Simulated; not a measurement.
# TiO2 monolayer (1T), mode at q = (0, -0.5, 0) of 115.0i cm⁻¹, pattern of space group no. 11: energy from the parent against largest atomic shift, fitted and tested on a withheld row

System: TiO2 monolayer (1T), mode at q = (0, -0.5, 0) of 115.0i cm⁻¹, pattern of space group no. 11, 2 Ti and 4 O in the cell. Cell as run: a = 2.989, b = 5.178, c = 28.308 Å, angles 90.0, 90.0, 90.0°, 6 atoms. From the study “TiO2 monolayer (1T): a soft mode frozen in”.

Method: DFT PBE, scalar-relativistic, plane waves, PAW. Settings shared by all rows: cutoff 420 eV. Each path keeps the symmetry of its pattern, so a lower phase may lie along a pattern not tried. In a sheet or slab the interpolated bending branch near Γ is rough, since the rotational sum rule isn't imposed. The starting cell was built on a prototype and not taken from a measurement.

The table, with one value held back:

```csv
largest atomic shift (Å),energy from the parent (meV/atom)
0,0.00
0.04,-0.60
0.08,?
0.14,-4.31
0.22,-0.40
0.32,31.09
```

**Question.** What energy from the parent should the row at largest atomic shift = 0.08 Å hold? Fit a suitable law to the other rows.

**Law.** Measured from the parent, where it is zero, the energy is expanded in even powers of the amplitude, as for a mode whose two signs are alike. In symbols, E = c2 u² + c4 u⁴ + c6 u⁶, with energy from the parent in meV/atom.

**Fit.** Least squares on 4 rows gives c2 = -382.14, c4 = 8646.33 and c6 = -19038.3.

| largest atomic shift (Å) | computed | fit | computed − fit |
| --- | --- | --- | --- |
| 0.04 | -0.60 | -0.589 | -0.011 |
| 0.14 | -4.31 | -4.312 | 0.002 |
| 0.22 | -0.40 | -0.400 | 0.000 |
| 0.32 | 31.09 | 31.090 | 0.000 |

The quadratic term is negative, so the parent is unstable along this mode; the fit's minimum lies at u = 0.155 Å, 4.45 meV/atom down.

**Prediction.** At largest atomic shift = 0.08 Å the law predicts -2.097 meV/atom. The computed value is -2.13 meV/atom, 0.033 below the prediction. The row lies between fitted rows, so this is an interpolation.

Measured cost of this study's runs, whether or not they are used above (PBE, TiO2, cutoff 420 eV), all on 8 threads of Arm Neoverse V2, shared host:

| run | atoms | k-mesh | q-mesh | runs | wall time |
| --- | --- | --- | --- | --- | --- |
| SCF | 3 | 9×9×1 | – | 1 | 0.48 s |
| cell relaxation | 3 | 9×9×1 | – | 2 | 1.3 to 4.4 s each |
| cell relaxation | 3 | 12×12×1 | – | 1 | 2.3 s |
| DFPT phonons and Raman tensors | 3 | 12×12×1 | – | 1 | 2.2 min |
| DFPT phonons | 3 | 12×12×1 | 6×6×1 | 1 | 2.6 min |
| SCF | 9 | 6×6×1 | – | 6 | 1.7 to 2.9 s each |
| cell relaxation | 9 | 6×6×1 | – | 2 | 5.3 to 23 s each |
| SCF | 6 | 8×6×1 | – | 6 | 1.8 to 2.6 s each |

[Logs are printed without paths, hosts, clocks, repeated set-up lines and the standing remarks that a program may print on its own settings, such as how far it seeks lower states.]

[Hosts, paths, dates, database ids (printed as entryN), source tags and the programs' standing remarks are cut or masked in the printed files.]
